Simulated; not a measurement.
# Stack of Ta2CS2 MXene under honeycomb GaN, shifted by a third of the diagonal in a perpendicular field, part 2 of 2

Aim: how the stack of Ta2CS2 MXene under honeycomb GaN, shifted by a third of the diagonal screens a field along its normal, and what the field does to its bands. A positive field points along +c.

Plane-wave DFT, PBE-D4, built-in PAW.

So far. Step 8 (Single point, field -0.25 V/Å): The dipole is -0.132 e·Å, -0.133 e·Å from its value without field.

## 9. Response, atoms held (continued)

The dipole of the cell by applied field:

```
applied field (V/Å)  dipole of the cell (e·Å)
             -0.250                    -0.132
             -0.030                   -0.0148
              0.000                   0.00123
              0.030                    0.0173
              0.150                    0.0814
              0.250                     0.135
```

Local field over the applied field, running mean. From the potentials at -0.03 and 0.03 V/Å; running mean over 2.5 Å. The local field over applied field by z:

z (Å), local field over applied field and a bar:
```
        5      0.997 ##############################
        6      0.975 #############################
        7      0.832 #########################
        8      0.502 ###############
        9      0.172 #####
       10      0.043 #
       11      0.031 #
       12      0.021 
       13      0.014 
       14      0.019 
       15      0.048 #
       16      0.063 #
       17      0.065 ##
       18      0.215 ######
       19      0.548 ################
       20      0.871 ##########################
       21      0.980 #############################
       22      0.998 ##############################
```

The induced electron density oscillates, so the rows of the table below give means over windows of 1 Å about each position, cut where the curve ends. Its maxima inside the range that stand out by 2 % of the span (Å: e/Å³ per V/Å): 8.1: 0.00367, 10.7: 5.3e-4, 13.3: 1.9e-4, 14.6: -2.2e-5, 16.6: 6.1e-4, 17.8: 0.00112. Its minima: 10.1: -7.6e-4, 12.3: -9.7e-5, 14.2: -2.2e-4, 15.4: -6.0e-4, 17.3: -9.3e-4, 18.6: -0.00401.

Electrons, planar mean, per unit field. Induced electron density against z; means over each step:

```
z (Å)  induced electron density (e/Å³ per V/Å)
    5                                   1.3e-5
    6                                   1.3e-4
    7                                  0.00105
    8                                  0.00312
    9                                  0.00118
   10                                  -3.3e-4
   11                                   2.3e-4
   12                                   2.1e-5
   13                                   5.9e-5
   14                                  -8.8e-5
   15                                  -3.0e-4
   16                                   5.6e-5
   17                                  -5.2e-5
   18                                 -0.00118
   19                                 -0.00304
   20                                  -7.6e-4
   21                                  -1.1e-4
   22                                  -1.2e-5
```

By hand: between -0.03 and 0.03 V/Å the dipole changes by 0.03203 e·Å, a slope of 0.5338 e·Å²/V. A perfect conductor of thickness t has p = ε₀AEt, so t = 180.95 × 0.5338 / 9.111 = 10.60 Å (e/ε₀ = 180.95 V·Å, A in Å²).

The induced dipole is that of a conductor 10.60 Å thick.

## 10. A changed input

This step: plane-wave DFT, PBE-D4, built-in PAW.

An input spoilt on purpose, to show how the run answers: it repeats the earlier run at 0.03 V/Å with crystal.atoms[0].spin to 2.0, and scf.max_iter set to 100.

input.yaml reads:

```yaml
crystal:
  lattice:
    - [3.2434399647, 0.0, 0.0]
    - [-1.6217199823, 2.8089014051, 0.0]
    - [0.0, 0.0, 26.629223726]
  atoms:
    - { symbol: S, position: [0.3333333333, 0.6666666667, 0.3379745535], spin: 2.0 }
    - { symbol: Ta, position: [0.6666666667, 0.3333333333, 0.3993296466] }
    - { symbol: C, position: [0.0, 0.0, 0.4439594984] }
    - { symbol: Ta, position: [0.3333333333, 0.6666666667, 0.48867872] }
    - { symbol: S, position: [0.6666666667, 0.3333333333, 0.549861519] }
    - { symbol: "N", position: [0.0, 0.0, 0.6620254465] }
    - { symbol: Ga, position: [0.6666666667, 0.3333333333, 0.6600002084] }
kpoints:
  mp_grid: { grid: [18, 18, 1] }
  band_path:
    path: [[0, 0, 0], [0.5, 0, 0], [0.33333333, 0.33333333, 0], [0, 0, 0]]
    npoints: 16
hamiltonian:
  xc: pbe
  dispersion: d4
scf:
  occupations: { method: fermi_dirac, width: 0.05 }
  convergence: { dr2_threshold: 1.0e-10 }
  max_iter: 100
efield:
  axis: 3
  dipole_correction: true
  ramp_position: 0.97
  ramp_width: 0.06
  amplitude: 0.03
output:
  write_potential: true
  write_density: true
  volumetric_format: npy
```

The run is started by

```bash
> dft run input.yaml --threads 2 --pin off --max-ram 3072MiB --backend cpu --events-out ev --progress --plain --runs-dir out
```

Run time: 0.04 s. Hardware: 2 threads of AMD EPYC 7B13 (Zen 3), shared host; peak memory 0.041 GiB.

The program refused the input before any cycle.

The program's message: “Error: inconsistent input (magnetization.spin_polarized): false but per-atom `spin:`, `per_species`, `initial_magnetization`, `magnetic_field`, or `spin_locking` is set”

The fault put into the input: a moment without spin polarisation.

## 11. The same run with other settings

An input spoilt on purpose, to show how the run answers: it repeats the earlier run at 0.03 V/Å with efield.ramp_position from 0.97 to 0.464, and scf.max_iter set to 60.

Changes to input.yaml since step 10:

```diff
@@ -6,3 +6,3 @@
   atoms:
-    - { symbol: S, position: [0.3333333333, 0.6666666667, 0.3379745535], spin: 2.0 }
+    - { symbol: S, position: [0.3333333333, 0.6666666667, 0.3379745535] }
     - { symbol: Ta, position: [0.6666666667, 0.3333333333, 0.3993296466] }
@@ -24,3 +24,3 @@
   convergence: { dr2_threshold: 1.0e-10 }
-  max_iter: 100
+  max_iter: 60
 efield:
@@ -28,3 +28,3 @@
   dipole_correction: true
-  ramp_position: 0.97
+  ramp_position: 0.464
   ramp_width: 0.06
```

Elapsed: 0.53 s, on 2 threads; peak memory 0.43 GiB.

The input was rejected at the start.

The program's message: “Error: efield: ion 3 (Ta) at fractional coordinate 0.4887 along the field axis lies inside the sawtooth ramp with 2 of the planes that the density is read on at each end, [0.4529, 0.5351] — the ramp m …”

The fault put into the input: the ramp among the atoms.

## 12. Results

| Quantity | Value |
| --- | --- |
| gap without field | none |
| work function, upper face | 5.34 eV |
| step between the vacuum levels | -0.0243 eV |
| equivalent conductor thickness, atoms held | 10.6 Å |

What this shows: The induced dipole equals that of a perfect conductor 10.60 Å thick, while the outer atoms lie 8.63 Å apart. The two faces differ: the vacuum level above lies 0.02 eV lower than the one below. There is no gap over 0.03 eV, with or without the field. The main runs have no spin polarisation; a magnetic state could lie lower and would change these results. Spin-orbit coupling is left out, which matters for the bands of elements this heavy. The MXene's terminations sit over the metal atoms of its far layer; the site over carbon or nitrogen, which some compounds prefer, was not run.

[Logs are printed without paths, hosts, clocks, repeated set-up lines and the standing remarks that a program may print on its own settings, such as how far it seeks lower states.]

[Hosts, paths, dates, database ids (printed as entryN), source tags and the programs' standing remarks are cut or masked in the printed files.]

[Maps of the electrostatic potential energy from the program leave out the sawtooth potential of an applied field or a dipole correction, so their vacuum need not be flat; planar profiles and work functions include it.]
